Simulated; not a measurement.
Consider WSeS (2H monolayer (Janus)).

The cell holds 3 atoms: 1 W, 1 S and 1 Se. Its edges and angles: a = 3.207 Å, b = 3.207 Å, c = 29.700 Å, α = 90.0°, β = 90.0°, γ = 120.0°. Vacuum lies along c.

```xyz
3
Lattice="3.2072 0.0000 0.0000 -1.6036 2.7775 0.0000 0.0000 0.0000 29.7000" Properties=species:S:1:pos:R:3
W     0.0000    1.8517   14.9366
S     1.6036    0.9258   16.4698
Se    1.6036    0.9258   13.2302
```

The structure was relaxed with PBEsol. The runs that relaxed it are not among those shown. Spin-orbit coupling is left out unless a run names it.

Gaps computed with an electronic-structure code without a self-energy: PBEsol 1.83 eV, r2SCAN 1.96 eV and HSE06 2.34 eV.

**Question.** Estimate the G0W0@PBEsol gap with 6×6×1 mesh, 512 empty bands, screening to 90 eV, PAW set soft_1 files.

About 2.52 eV: on its mesh the run moves the gap from 1.83 eV by +0.69 eV. Among the scalar-relativistic levels given, HSE06 is nearest (−0.18 eV). Bands and cutoff are finite, so the gap is not at the basis limit. The miss can reach some tenths of an eV and take either sign; the mesh is an error of its own. The mesh in the plane is coarse for a sheet; gap and any exciton binding can still move on denser ones. The many-body steps are scalar-relativistic: spin-orbit coupling is not in them.

Wall times in the study that this comes from, which may hold more runs than are used here (WSeS, 3 atoms), all on 8 threads of AMD EPYC 9B14 (Zen 4), shared host:

| run | level | k-mesh | cutoff | empty bands | screening cutoff | frequencies | wall time |
| --- | --- | --- | --- | --- | --- | --- | --- |
| SCF and bands | PBEsol | 9×9×1 | 420 eV | – | – | – | 2.1 s |
| G0W0 | PBEsol | 6×6×1 | 420 eV | 512 | 90 eV | contour deformation | 1.9 min |
| SCF and bands | HSE06 | 6×6×1 | 420 eV | – | – | – | 25 s |
| SCF and bands | r2SCAN | 9×9×1 | 500 eV | – | – | – | 2.8 s |

[Paths, hosts, dates, memory and timing lines, banners, echoed tables and standing remarks are left out of the program output.]

[Logs are printed without paths, hosts, clocks, repeated set-up lines and the standing remarks that a program may print on its own settings, such as how far it seeks lower states.]

[Runs of the session that timed out or met a known fault of the program may be left out.]

[Cells called generated may have been cut or substituted from an entry of the Crystallography Open Database or the Materials Project.]

[Hosts, paths, dates, database ids (printed as entryN), source tags and the programs' standing remarks are cut or masked in the printed files.]
